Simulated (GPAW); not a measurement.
Records of electronic-structure calculations.

## zinc-blende (ZnS)₁₋ₓ(ZnSe)ₓ at x = 0.875: the Zn K absorption edge

The cell holds 16 atoms: 8 Zn, 7 Se and 1 S. Cell: a = 7.970 Å, b = 7.970 Å, c = 7.970 Å, α = 60.0°, β = 60.0°, γ = 60.0°. 16-atom zinc-blende cell, 7 of 8 S sites taken by Se at random, lattice constants typed for the ends and interpolated (Vegard), atoms relaxed.

```yaml
method: X-ray absorption from dipole matrix elements to empty bands, plane-wave PAW PBE (and 2 further levels or steps)
program: GPAW 26.7.0
settings_of_one_run: absorber element Zn, edge K, core hole XCH, cutoff 400 eV, 3×3×3 k-mesh, smearing width 0.04 eV, charge keyword -1 e, hole distance 7.97 Å, k mesh spectrum 4×4×4, empty bands 183, core width tabulated 1.67 eV
cost: 6 runs, 22 min in all on 4 MPI ranks of Arm Neoverse V2, shared host (the runs of this entry)
absorber_and_edge: Zn K, atom 1 of the ground-state input (counted from 1)
surroundings: 3 Se at 2.44 Å and 1 Se at 2.45 Å (tetrahedral)
highest_intensity_below_24_ev: 5.0 eV above the zero, height 2.09
photon_energy_of_the_zero_with_the_added_terms: 9661.6 eV (raw 9692.6 eV; uncertain by a few eV)
```

The Zn K edge of atom 1, with 3 Se at 2.44 Å and 1 Se at 2.45 Å (tetrahedral), has its highest intensity of the first 24 eV at 5.0 eV above the zero, near 9667 eV in photon energy (uncertain by a few eV), 2.1 times the mean level of the first 20 eV (Gaussian full width 1.67 eV up to 4 eV, rising linearly to 3.5 eV at 25 eV). The script folds with a Gaussian, whereas the core hole's own line is a Lorentzian, so the onset is too steep and the first peak too high.

[Logs are printed without paths, hosts, clocks, repeated set-up lines and the standing remarks that a program may print on its own settings, such as how far it seeks lower states.]

[Hosts, paths, dates, database ids (printed as entryN), source tags and the programs' standing remarks are cut or masked in the printed files.]

[Lists of maxima count a maximum above −3 eV only where it reaches 4 % of the highest in the window and stands out from its surroundings by 2 % of it (1.5 % where it reaches 55 %); shoulders and weaker maxima are passed over, and of the rest the first, up to two pre-edge ones and the few strongest are named.]
